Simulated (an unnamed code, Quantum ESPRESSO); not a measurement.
# Ga1-xAlxN: cell size against composition

Does the cell follow a straight line between the end members?

Calculated with the unnamed code, r2SCAN, PAW files of the set soft_1, cutoff 600 eV, Fermi–Dirac smearing 0.02 eV, k-mesh 5×5×5, no spin polarisation, no spin-orbit coupling.

Each composition is one ordered cell of the wurtzite structure with 8 sites to fill (x is the share of Al on the Ga sites), chosen so that its near-neighbour pairs are as close to random as the cell allows, with cell and atoms relaxed. The cell at x = 0.125: a = 6.3457 Å, b = 6.3457 Å, c = 5.1613 Å, α = 90.00°, β = 90.00°, γ = 120.00°.

| x | formula | space group | volume for each atom (Å³) |
| --- | --- | --- | --- |
| 0 | GaN | P6_3mc | 11.372 |
| 0.125 | AlGa7N8 | P3m1 | 11.249 |
| 0.25 | AlGa3N4 | Cmc2_1 | 11.127 |
| 0.375 | Al3Ga5N8 | Cm | 11.007 |
| 0.5 | AlGaN2 | Cc | 10.885 |
| 0.625 | Al5Ga3N8 | Cm | 10.765 |
| 0.75 | Al3GaN4 | Cmc2_1 | 10.643 |
| 1 | AlN | P6_3mc | 10.401 |

**Question.** Fit the trend and give the value at x = 0.875, a row left out above.

The law is y = (1 − x) y0 + x y1 − b x(1 − x). With w = x(1 − x) and δ the distance of each inner row from the straight line, b = −Σδw/Σw².

```
    x       w       δ
0.125  0.1094  −0.002
 0.25  0.1875  −0.002
0.375  0.2344  −0.001
  0.5  0.2500  −0.002
0.625  0.2344   0.000
 0.75  0.1875  −0.001
```

Σδw = −0.00135 and Σw² = 0.2546, so b = 0.005 Å³. At x = 0.875 the law gives 10.522 Å³. The run itself gives 10.524 Å³, so the estimate misses by 0.002 Å³; the fitted rows themselves lie up to 0.001 Å³ off the law.

At x = 0.5 the bowing term is 0.01 % of the value there, against 8.5 % between the ends, so the straight line holds well.

The two axes need not move alike: c/a of the primitive wurtzite cell runs 1.629 (x = 0), 1.620 (x = 0.5), 1.603 (x = 1).

One small ordered cell stands for each composition, so a random alloy may differ.

The same fit over all rows at other levels or in other programs gives b = −0.002 Å³ with PBEsol (unnamed code) and −0.001 Å³ with PBEsol (Quantum ESPRESSO, GBRV).

Wall times in the study that this comes from, which may hold more runs than are used here (16 atoms, k-mesh 5×5×5), on shared hosts:

| program | run | level | formula | cutoff | hardware | runs | wall time |
| --- | --- | --- | --- | --- | --- | --- | --- |
| unnamed code | cell relaxation and bands | r2SCAN | various | 600 eV | 4 threads of Arm Neoverse V1 | 4 | 51 s to 3.4 min each |
| unnamed code | cell relaxation and bands | r2SCAN | various | 600 eV | 4 threads of Arm Neoverse V2 | 5 | 68 s to 3.7 min each |
| unnamed code | cell relaxation and bands | PBEsol | various | 600 eV | 4 threads of Arm Neoverse V1 | 4 | 71 s to 2.9 min each |
| unnamed code | cell relaxation and bands | PBEsol | AlGa3N4 | 600 eV | 4 threads of AMD EPYC 7B13 (Zen 3) | 1 | 99 s |
| unnamed code | cell relaxation and bands | PBEsol | AlGaN2 | 600 eV | 4 threads of Intel Xeon Platinum 8581C at 2.10GHz (Emerald Rapids) | 1 | 67 s |
| unnamed code | cell relaxation and bands | PBEsol | Al5Ga3N8 | 600 eV | 4 threads of AMD EPYC 9B14 (Zen 4) | 1 | 69 s |
| unnamed code | cell relaxation and bands | PBEsol | Al7GaN8; AlN | 600 eV | 4 threads of Arm Neoverse V2 | 2 | 24 to 44 s each |

[Logs are printed without paths, hosts, clocks, repeated set-up lines and the standing remarks that a program may print on its own settings, such as how far it seeks lower states.]

[This study's Quantum ESPRESSO runs used version 7.5.]
